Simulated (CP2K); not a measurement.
Two runs for the N K edge of 1,2,3-triazole. Run A: CP2K XAS_TDP, all-electron GAPW, PBEh(45%), aug-cc-pVDZ, TDA, no relativity. Run B differs in one setting.

First lines with a strength over 0.0015. A:

```
                           atom  energy (eV)  states  strength, one atom
N3 (bonded to C and N), 2 alike       395.94       1              0.0541
                                      400.07       1              0.0049
                                      400.77       1              0.0031
                                      401.26       1              0.0022
                                      401.40       1              0.0065
       N4 (bonded to 2 N and H)       398.32       1              0.0380
                                      400.86       1              0.0170
                                      403.22       1              0.0057
                                      403.48       1              0.0183
                                      403.56       1              0.0032
```

B:

```
                           atom  energy (eV)  states  strength, one atom
N3 (bonded to C and N), 2 alike       389.47       1              0.0437
                                      391.92       1              0.0015
                                      392.23       1              0.0030
                                      394.68       1              0.0087
                                      395.40       1              0.0019
       N4 (bonded to 2 N and H)       391.49       1              0.0314
                                      393.40       1              0.0095
                                      395.49       1              0.0022
                                      395.62       1              0.0026
                                      396.40       1              0.0055
```

Which was it: the functional, scalar relativity switched on, the basis, GW2X switched on?

The functional (functional from PBEh(45%) to PBE0; the lines alone don't name the new value). A functional moves all lines by electronvolts and changes their spacings and strengths. Against PBEh(45%) in aug-cc-pVDZ, the leading lines move by -6.47 eV (N3, to 389.47) and -6.83 eV (N4, to 391.49); the strength of N3's goes from 0.0541 to 0.0437. The next line of N3 over the strength cut lies 2.45 eV higher, against 4.13.

Wall times of the underlying runs (CP2K, core-level spectrum, C2H3N3, 8 atoms, basis aug-cc-pVDZ), all on 2 threads of Arm Neoverse V2, shared host:

| level | wall time |
| --- | --- |
| PBEh(45%), all-electron | 48 s |
| PBE0, all-electron | 46 s |

[Banner, clock and machine lines of the logs are left out without a mark of their own.]

[Logs are printed without paths, hosts, clocks, repeated set-up lines and the standing remarks that a program may print on its own settings, such as how far it seeks lower states.]

[Hosts, paths, dates, database ids (printed as entryN), source tags and the programs' standing remarks are cut or masked in the printed files.]
